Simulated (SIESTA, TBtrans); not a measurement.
## Transport through 21 atomic layers of InP(001), P-terminated, between Ag(100) leads (relaxed at zero bias, lead layers held)

Which level of theory is enough for the transmission of 21 atomic layers of InP(001), P-terminated, between Ag(100) leads (relaxed at zero bias, lead layers held)? The current runs along the third cell vector; the first and last atoms are layers of the leads.

Main program and level: SIESTA 5.4.2 and TBtrans 5.4.2; PBE, numerical atomic orbitals (DZP), PseudoDojo norm-conserving files converted to PSML; other levels are named step by step, in the first sound run; inputs show where later runs differ.

Most raw output is cut from this account.

## Step 1: Set-up

The cell holds 47 atoms: 26 Ag, 11 P and 10 In. Cell: a = 4.150 Å, b = 4.150 Å, c = 58.243 Å, α = 90.0°, β = 90.0°, γ = 90.0°. Regions: left electrode layer, 8 atoms (8 Ag); scattering region, 31 atoms (10 Ag, 11 P and 10 In); right electrode layer, 8 atoms (8 Ag). The structure's axis is c.

## Step 2: Relaxing the channel

The cell was put together by a script, and a conductance hangs on how the channel binds, so the channel relaxes first, in a cell of fixed length. The input lists the atoms that are held; the electrode layers are among them, since they must match the electrode run.

RELAX.fdf reads:

```
SystemLabel RELAX
NumberOfAtoms 47
NumberOfSpecies 3
%block ChemicalSpeciesLabel
  1 47 Ag
  2 15 P
  3 49 In
%endblock ChemicalSpeciesLabel
LatticeConstant 1.0 Ang
%block LatticeVectors
  4.150000 0.000000 0.000000
  0.000000 4.150000 0.000000
  0.000000 0.000000 58.242851
%endblock LatticeVectors
AtomicCoordinatesFormat Ang
%block AtomicCoordinatesAndAtomicSpecies
  0.000000 0.000000 1.037500 1
  2.075000 2.075000 1.037500 1
  2.075000 0.000000 3.112500 1
  0.000000 2.075000 3.112500 1
  0.000000 0.000000 5.187500 1
  2.075000 2.075000 5.187500 1
  2.075000 0.000000 7.262500 1
  0.000000 2.075000 7.262500 1
  0.000000 0.000000 9.337500 1
  2.075000 2.075000 9.337500 1
  2.075000 0.000000 11.412500 1
  0.000000 2.075000 11.412500 1
  0.000000 0.000000 12.979145 2
  2.075000 0.000000 14.489623 3
  2.075000 2.075000 16.000101 2
  0.000000 2.075000 17.510579 3
  0.000000 0.000000 19.021057 2
  2.075000 0.000000 20.531535 3
  2.075000 2.075000 22.042013 2
  0.000000 2.075000 23.552491 3
  0.000000 0.000000 25.062969 2
  2.075000 0.000000 26.573447 3
  2.075000 2.075000 28.083925 2
  0.000000 2.075000 29.594403 3
  0.000000 0.000000 31.104882 2
  2.075000 0.000000 32.615360 3
  2.075000 2.075000 34.125838 2
  0.000000 2.075000 35.636316 3
  0.000000 0.000000 37.146794 2
  2.075000 0.000000 38.657272 3
  2.075000 2.075000 40.167750 2
  0.000000 2.075000 41.678228 3
  0.000000 0.000000 43.188706 2
  2.075000 0.000000 44.755351 1
  0.000000 2.075000 44.755351 1
  0.000000 0.000000 46.830351 1
  2.075000 2.075000 46.830351 1
  2.075000 0.000000 48.905351 1
  0.000000 2.075000 48.905351 1
  0.000000 0.000000 50.980351 1
  2.075000 2.075000 50.980351 1
  2.075000 0.000000 53.055351 1
  0.000000 2.075000 53.055351 1
  0.000000 0.000000 55.130351 1
  2.075000 2.075000 55.130351 1
  2.075000 0.000000 57.205351 1
  0.000000 2.075000 57.205351 1
%endblock AtomicCoordinatesAndAtomicSpecies
XC.Functional GGA
XC.Authors PBE
PAO.BasisSize DZP
PAO.EnergyShift 0.01 Ry
PAO.SplitNorm 0.15
Mesh.Cutoff 200 Ry
ElectronicTemperature 1200 K
Spin non-polarized
MaxSCFIterations 100
SCF.MustConverge false
SCF.DM.Tolerance 0.001
SCF.H.Tolerance 0.01 eV
SCF.Mixer.Method Pulay
SCF.Mixer.Weight 0.1
SCF.Mixer.History 8
WriteMullikenPop 1
%block kgrid.MonkhorstPack
  3 0 0 0.0
  0 3 0 0.0
  0 0 1 0.0
%endblock kgrid.MonkhorstPack
MD.TypeOfRun Broyden
MD.Steps 14
MD.MaxForceTol 0.1 eV/Ang
MD.MaxDispl 0.15 Ang
Geometry.Must.Converge false
WriteForces true
WriteMDXmol true
%block Geometry.Constraints
  atom [1 -- 8]
  atom [40 -- 47]
%endblock Geometry.Constraints
```

The run is started by

```bash
$ OMP_NUM_THREADS=1 mpirun -n 4 siesta RELAX.fdf > relax.out
```

Run time: 7.8 min. Hardware: 4 MPI ranks of Arm Neoverse V1, shared host; peak memory 1.2 GiB.

The steps of the relaxation:

```tsv
step	energy less that of the first step (eV)
1	0.0000
2	-0.0305
3	-0.1038
4	-0.1687
```

The atoms that moved most (Å):

```tsv
atom	dx	dy	dz	length
Ag35	0.000	0.000	0.139	0.139
Ag11	0.000	0.000	-0.137	0.137
Ag34	0.000	0.000	-0.117	0.117
Ag12	0.000	0.000	0.115	0.115
In14	0.000	0.000	0.047	0.047
In32	0.000	0.000	-0.047	0.047
Ag37	0.000	0.000	0.041	0.041
Ag10	0.000	0.000	-0.040	0.040
```

This step gave:

- free energy: -129791.4952 eV
- Fermi energy: -2.999 eV
- orbitals: 817
- largest force component on a free atom: 0.06519 eV/Å
- geometry steps: 5

The path lists 4 of the run's 5 geometries; the energy of the last one is missing from the table. From the first geometry to the last the energy changes by -0.176 eV.

## Step 3: Bulk run of the lead

This step: PBE, numerical atomic orbitals (DZP), PseudoDojo norm-conserving files converted to PSML; periodic bulk run (SIESTA 5.4.2).

System of this step: principal layer of the lead. The cell holds 8 atoms: 8 Ag. Cell: a = 4.150 Å, b = 4.150 Å, c = 8.300 Å, α = 90.0°, β = 90.0°, γ = 90.0°. The structure's axis is c.

The half-infinite leads enter through self-energies, which come from the Hamiltonian of one bulk principal layer. This run also gives the lead's Fermi level, to which the junction is matched.

ELEC.fdf reads:

```
SystemLabel ELEC
NumberOfAtoms 8
NumberOfSpecies 3
%block ChemicalSpeciesLabel
  1 47 Ag
  2 15 P
  3 49 In
%endblock ChemicalSpeciesLabel
LatticeConstant 1.0 Ang
%block LatticeVectors
  4.150000 0.000000 0.000000
  0.000000 4.150000 0.000000
  0.000000 0.000000 8.300000
%endblock LatticeVectors
AtomicCoordinatesFormat Ang
%block AtomicCoordinatesAndAtomicSpecies
  0.000000 0.000000 1.037500 1
  2.075000 2.075000 1.037500 1
  2.075000 0.000000 3.112500 1
  0.000000 2.075000 3.112500 1
  0.000000 0.000000 5.187500 1
  2.075000 2.075000 5.187500 1
  2.075000 0.000000 7.262500 1
  0.000000 2.075000 7.262500 1
%endblock AtomicCoordinatesAndAtomicSpecies
XC.Functional GGA
XC.Authors PBE
PAO.BasisSize DZP
PAO.EnergyShift 0.01 Ry
PAO.SplitNorm 0.15
Mesh.Cutoff 300 Ry
ElectronicTemperature 300 K
Spin non-polarized
MaxSCFIterations 200
SCF.MustConverge true
SCF.DM.Tolerance 0.0001
SCF.H.Tolerance 0.001 eV
SCF.Mixer.Method Pulay
SCF.Mixer.Weight 0.05
SCF.Mixer.History 10
WriteMullikenPop 1
%block kgrid.MonkhorstPack
  6 0 0 0.0
  0 6 0 0.0
  0 0 12 0.0
%endblock kgrid.MonkhorstPack
Diag.ParallelOverK true
TS.HS.Save true
TS.DE.Save true
```

The run is started by

```bash
$ OMP_NUM_THREADS=1 mpirun -n 4 siesta ELEC.fdf > periodic.lead.out
```

Run time: 26 s. Hardware: 4 MPI ranks; peak memory 0.82 GiB.

This step gave:

| Quantity | Value |
| --- | --- |
| free energy | -33737.1020 eV |
| Fermi energy | -2.106 eV |
| orbitals | 152 |
| largest coupling past the next principal layer | 0 eV |

SIESTA lists orbital radii in bohr. The longest on the lead's atoms, 6.90 bohr, is 3.65 Å, so two such orbitals overlap up to 7.30 Å; the nearest atoms of layers two apart are 10.58 Å apart. The projectors of the pseudopotentials let the Hamiltonian reach a little farther than the overlap.

The open system couples each principal layer to its neighbours alone. The stored Hamiltonian has no element past the next layer.

## Step 4: The junction at zero bias, case PBE, DZP, periodic

This step: PBE, numerical atomic orbitals (DZP), PseudoDojo norm-conserving files converted to PSML; periodic run of the junction (SIESTA 5.4.2).

System of this step: 21 atomic layers of InP(001), P-terminated, between Ag(100) leads as built, then relaxed. The cell holds 47 atoms: 26 Ag, 11 P and 10 In. Its edges and angles: a = 4.150 Å, b = 4.150 Å, c = 58.243 Å, α = 90.0°, β = 90.0°, γ = 90.0°. Regions: left electrode layer, 8 atoms (8 Ag); scattering region, 31 atoms (10 Ag, 11 P and 10 In); right electrode layer, 8 atoms (8 Ag). The structure's axis is c.

The junction runs as a periodic cell, and its Hamiltonian is saved for the transmission.

DEV.fdf reads:

```
SystemLabel DEV
NumberOfAtoms 47
NumberOfSpecies 3
%block ChemicalSpeciesLabel
  1 47 Ag
  2 15 P
  3 49 In
%endblock ChemicalSpeciesLabel
LatticeConstant 1.0 Ang
%block LatticeVectors
  4.150000 0.000000 0.000000
  0.000000 4.150000 0.000000
  0.000000 0.000000 58.242851
%endblock LatticeVectors
AtomicCoordinatesFormat Ang
%block AtomicCoordinatesAndAtomicSpecies
  0.000000 0.000000 1.037500 1
  2.075000 2.075000 1.037500 1
  2.075000 0.000000 3.112500 1
  0.000000 2.075000 3.112500 1
  0.000000 0.000000 5.187500 1
  2.075000 2.075000 5.187500 1
  2.075000 0.000000 7.262500 1
  0.000000 2.075000 7.262500 1
  -0.000000 0.000000 9.305097 1
  2.075000 2.075000 9.297205 1
  2.075000 -0.000000 11.275040 1
  -0.000000 2.075000 11.527812 1
  -0.000000 -0.000000 12.978044 2
  2.075000 0.000000 14.536773 3
  2.075000 2.075000 16.025376 2
  -0.000000 2.075000 17.521497 3
  0.000000 0.000000 19.021408 2
  2.075000 0.000000 20.534676 3
  2.075000 2.075000 22.042631 2
  -0.000000 2.075000 23.554315 3
  0.000000 0.000000 25.063267 2
  2.075000 0.000000 26.574116 3
  2.075000 2.075000 28.084161 2
  -0.000000 2.075000 29.594222 3
  0.000000 0.000000 31.105107 2
  2.075000 0.000000 32.613852 3
  2.075000 2.075000 34.125610 2
  0.000000 2.075000 35.633415 3
  0.000000 0.000000 37.146781 2
  2.075000 -0.000000 38.646150 3
  2.075000 2.075000 40.142363 2
  0.000000 2.075000 41.631311 3
  0.000000 0.000000 43.189872 2
  2.075000 0.000000 44.638404 1
  0.000000 2.075000 44.894803 1
  -0.000000 0.000000 46.862670 1
  2.075000 2.075000 46.871158 1
  2.075000 0.000000 48.920815 1
  0.000000 2.075000 48.923469 1
  0.000000 0.000000 50.980351 1
  2.075000 2.075000 50.980351 1
  2.075000 0.000000 53.055351 1
  0.000000 2.075000 53.055351 1
  0.000000 0.000000 55.130351 1
  2.075000 2.075000 55.130351 1
  2.075000 0.000000 57.205351 1
  0.000000 2.075000 57.205351 1
%endblock AtomicCoordinatesAndAtomicSpecies
XC.Functional GGA
XC.Authors PBE
PAO.BasisSize DZP
PAO.EnergyShift 0.01 Ry
PAO.SplitNorm 0.15
Mesh.Cutoff 300 Ry
ElectronicTemperature 300 K
Spin non-polarized
MaxSCFIterations 200
SCF.MustConverge true
SCF.DM.Tolerance 0.0001
SCF.H.Tolerance 0.001 eV
SCF.Mixer.Method Pulay
SCF.Mixer.Weight 0.05
SCF.Mixer.History 10
WriteMullikenPop 1
%block kgrid.MonkhorstPack
  6 0 0 0.0
  0 6 0 0.0
  0 0 2 0.0
%endblock kgrid.MonkhorstPack
%block TS.Elecs
  Left
  Right
%endblock TS.Elecs
%block TS.Elec.Left
  HS ELEC.TSHS
  DM-init bulk
  chemical-potential Left
  semi-inf-direction -A3
  electrode-position 1
  bulk true
  Eta 0.0001 eV
  Out-of-core true
  tbt.Out-of-core false
%endblock TS.Elec.Left
%block TS.Elec.Right
  HS ELEC.TSHS
  DM-init bulk
  chemical-potential Right
  semi-inf-direction +A3
  electrode-position end -1
  bulk true
  Eta 0.0001 eV
  Out-of-core true
  tbt.Out-of-core false
%endblock TS.Elec.Right
%block TS.ChemPots
  Left
  Right
%endblock TS.ChemPots
%block TS.ChemPot.Left
  mu V/2
  contour.eq
    begin
      C-Left
      T-Left
    end
%endblock TS.ChemPot.Left
%block TS.Contour.C-Left
  part circle
  from -110.0 eV + V/2 to -10 kT + V/2
  points 40
  method g-legendre
%endblock TS.Contour.C-Left
%block TS.Contour.T-Left
  part tail
  from prev to inf
  points 10
  method g-fermi
%endblock TS.Contour.T-Left
%block TS.ChemPot.Right
  mu -V/2
  contour.eq
    begin
      C-Right
      T-Right
    end
%endblock TS.ChemPot.Right
%block TS.Contour.C-Right
  part circle
  from -110.0 eV - V/2 to -10 kT - V/2
  points 40
  method g-legendre
%endblock TS.Contour.C-Right
%block TS.Contour.T-Right
  part tail
  from prev to inf
  points 10
  method g-fermi
%endblock TS.Contour.T-Right
TS.Elecs.Neglect.Principal true
TS.Contours.Eq.Pole 2.5 eV
%block TS.Contours.nEq
  neq
%endblock TS.Contours.nEq
%block TS.Contour.nEq.neq
  part line
  from -|V|/2 - 5 kT to |V|/2 + 5 kT
  delta 0.02 eV
  method mid-rule
%endblock TS.Contour.nEq.neq
Diag.ParallelOverK true
SaveElectrostaticPotential true
DM.UseSaveDM true
SolutionMethod diagon
TS.HS.Save true
```

The run is started by

```bash
$ OMP_NUM_THREADS=1 mpirun -n 4 siesta DEV.fdf > periodic.scf0.out
```

Elapsed: 14 min, on 4 MPI ranks; peak memory 2 GiB.

This step gave:

* free energy: -129793.9785 eV
* Fermi energy: -3.056 eV
* orbitals: 817
* lead step: -2.04e-4 eV

This run is periodic; the leads' self-energies come in only at the next step. Counted from each run's Fermi level, the end layer's on-site energies lie 2.0e-4 eV from those of the bulk electrode, a small step on average.

## Step 5: Transmission at zero bias, case PBE, DZP, periodic

This step: PBE, numerical atomic orbitals (DZP), PseudoDojo norm-conserving files converted to PSML; Hamiltonian of the periodic cell between leads' self-energies (TBtrans 5.4.2).

With the Hamiltonian fixed, the transmission follows on an energy grid along the real axis; no further self-consistency is needed.

TBT.fdf reads:

```
TS.Voltage 0 eV
TBT.HS DEV.TSHS
%block TBT.k
  8 0 0 0.0
  0 8 0 0.0
  0 0 1 0.0
%endblock TBT.k
%block TBT.Contour.line
  from -1.02 eV to 1.02 eV
  delta 0.04 eV
  method mid-rule
%endblock TBT.Contour.line
TBT.T.Bulk true
TBT.DOS.Gf true
TBT.T.Eig 3
TBT.Elecs.Eta 0.0001 eV
%include DEV.fdf
```

The run is started by

```bash
$ OMP_NUM_THREADS=1 mpirun -n 4 tbtrans TBT.fdf > periodic.tbt0.out
```

Elapsed: 3 min, on 4 MPI ranks; peak memory 0.25 GiB.

Numbers from this step:

* transmission at the Fermi level: 0.002480
* open channels of the lead: 1.828
* conductance: 0.002519 G₀
* conductance per area: 1.13e12 S/m²

One spin. The transmission by energy, zero at the Fermi level:

energy (eV), transmission and a bar:
```
   -1.000     0.0563 ##################
   -0.920     0.0922 ##############################
   -0.880     0.0620 ####################
   -0.800     0.0120 ###
   -0.720     0.0112 ###
   -0.640     0.0154 ####
   -0.600     0.0172 #####
   -0.520     0.0106 ###
   -0.440     0.0080 ##
   -0.360     0.0062 #
   -0.320     0.0054 #
   -0.240     0.0042 #
   -0.160     0.0033 
   -0.120     0.0030 
   -0.040     0.0026 
    0.000     0.0025 
    0.040     0.0024 
    0.120     0.0024 
    0.160     0.0025 
    0.240     0.0028 
    0.320     0.0036 
    0.360     0.0042 #
    0.440     0.0063 #
    0.520     0.0101 ###
    0.600     0.0149 ####
    0.640     0.0160 #####
    0.720     0.0141 ####
    0.800     0.0116 ###
    0.880     0.0121 ###
    0.920     0.0143 ####
    1.000     0.0289 #########
```

At the mean Fermi level; k in fractions of b1, b2. Transmission by k:

```tsv
k1	k2	weight	t
-0.375	0	0.03125	1.91e-4
-0.25	0	0.03125	1.39e-4
-0.125	0	0.03125	1.84e-4
0	0	0.01562	0.1559
0.5	0	0.01562	2.53e-4
-0.375	0.125	0.03125	1.09e-6
-0.25	0.125	0.03125	3.00e-6
-0.125	0.125	0.03125	3.88e-5
0	0.125	0.03125	1.86e-4
0.125	0.125	0.03125	3.88e-5
0.25	0.125	0.03125	3.00e-6
0.375	0.125	0.03125	1.09e-6
0.5	0.125	0.03125	9.99e-7
-0.375	0.25	0.03125	1.19e-9
-0.25	0.25	0.03125	2.13e-10
-0.125	0.25	0.03125	2.99e-6
0	0.25	0.03125	1.36e-4
0.125	0.25	0.03125	2.99e-6
0.25	0.25	0.03125	2.13e-10
0.375	0.25	0.03125	1.19e-9
0.5	0.25	0.03125	7.25e-10
-0.375	0.375	0.03125	8.48e-8
-0.25	0.375	0.03125	1.20e-9
-0.125	0.375	0.03125	1.10e-6
0	0.375	0.03125	1.96e-4
0.125	0.375	0.03125	1.10e-6
0.25	0.375	0.03125	1.20e-9
0.375	0.375	0.03125	8.48e-8
0.5	0.375	0.03125	1.50e-8
-0.375	0.5	0.03125	1.45e-8
-0.25	0.5	0.03125	7.18e-10
-0.125	0.5	0.03125	9.62e-7
0	0.5	0.01562	2.46e-4
0.5	0.5	0.01562	1.89e-14
```

Mulliken DOS an atom, one spin over height of the atomic layer and energy from the Fermi level.

Ten even steps from '0' (0.001 states/eV) to '9' (0.372 states/eV), each cell a mean:
```
22221000000000000000122222
32221000000000000000122233
43221000000000000000122344
32211000000000000000112233
32210000000000000000012233
32210000000000000000012233
32210000000000000000012233
32210000000000000000012233
32210000000000000000012233
32210000000000000000012232
32310000000000000000013232
33711000000000000000117333
34921000000000000000129433
32411000000000000000114454
34711000000000000000127565
33511000000000000000115333
33712010000000000010217333
23512000000000000000215332
22411000000000000000114222
22411010000000000010114222
22512010202030202010215222
23712010102020201010217422
```
Columns: height of the atomic layer (Å) from 9.30 to 48.9 (not evenly spaced); rows upwards: energy from the Fermi level (eV) from -1 to 1.

One spin. The open channels of the lead by energy, zero at the Fermi level:

```tsv
energy (eV)	open channels of the lead
-1.000	1.52
-0.920	1.58
-0.800	1.58
-0.720	1.58
-0.600	1.70
-0.520	1.76
-0.440	1.76
-0.320	1.89
-0.240	1.83
-0.160	1.83
-0.040	1.83
0.000	1.83
0.040	1.83
0.160	1.83
0.240	1.95
0.320	1.95
0.440	1.95
0.520	1.95
0.600	1.83
0.720	1.83
0.800	2.01
0.920	1.77
1.000	1.77
```

One spin; device region. Density of states, device against energy, zero at the Fermi level; read off at these points:

```tsv
energy (eV)	density of states, device (states/eV)
-1.000	3.04
-0.920	2.78
-0.800	1.81
-0.720	1.63
-0.600	2.05
-0.520	2.62
-0.440	1.99
-0.320	2.71
-0.280	3.20
-0.240	1.80
-0.160	2.50
-0.120	2.81
-0.040	2.35
0.000	1.76
0.040	1.61
0.160	1.50
0.240	1.52
0.320	1.55
0.440	1.56
0.520	1.54
0.600	1.53
0.720	1.63
0.800	2.24
0.920	1.61
1.000	1.82
```

The eigenchannel transmission by energy, zero at the Fermi level:

```tsv
energy (eV)	channel 1	channel 2
-1.000	0.0563	3.2e-5
-0.920	0.0922	4.5e-5
-0.880	0.0619	4.0e-5
-0.800	0.0120	3.0e-5
-0.720	0.0112	2.3e-5
-0.640	0.0153	1.8e-5
-0.600	0.0172	1.6e-5
-0.520	0.0106	1.4e-5
-0.440	0.00797	1.2e-5
-0.360	0.00618	1.1e-5
-0.320	0.00543	1.1e-5
-0.240	0.00420	1.0e-5
-0.160	0.00334	1.0e-5
-0.120	0.00303	1.0e-5
-0.040	0.00260	1.1e-5
0.000	0.00247	1.1e-5
0.040	0.00239	1.2e-5
0.120	0.00238	1.4e-5
0.160	0.00245	1.5e-5
0.240	0.00279	1.9e-5
0.320	0.00354	2.4e-5
0.360	0.00415	2.8e-5
0.440	0.00622	4.0e-5
0.520	0.0101	5.8e-5
0.600	0.0148	8.9e-5
0.640	0.0158	1.1e-4
0.720	0.0139	2.0e-4
0.800	0.0113	3.8e-4
0.880	0.0112	8.3e-4
0.920	0.0130	0.00132
1.000	0.0248	0.00412
```

The conductance is 0.00252 G0. At the Fermi level one eigenchannel carries it, with T = 0.0025 (means over the transverse mesh). A single transverse k-point gives 98 % of T at the Fermi level, so the value hangs on the mesh. By hand: With G0 = 2e²/h = 77.48 µS, G = 0.00252 × 77.48 µS = 0.195 µS, a resistance of 5.12 MΩ a cell. Per area that is a resistance of 0.882 Ω µm². The largest transmission lies at normal incidence, 0.16.

(Continued in part 2 of 2.)

[Logs are printed without paths, hosts, clocks, repeated set-up lines and the standing remarks that a program may print on its own settings, such as how far it seeks lower states.]

[Hosts, paths, dates, database ids (printed as entryN), source tags and the programs' standing remarks are cut or masked in the printed files.]
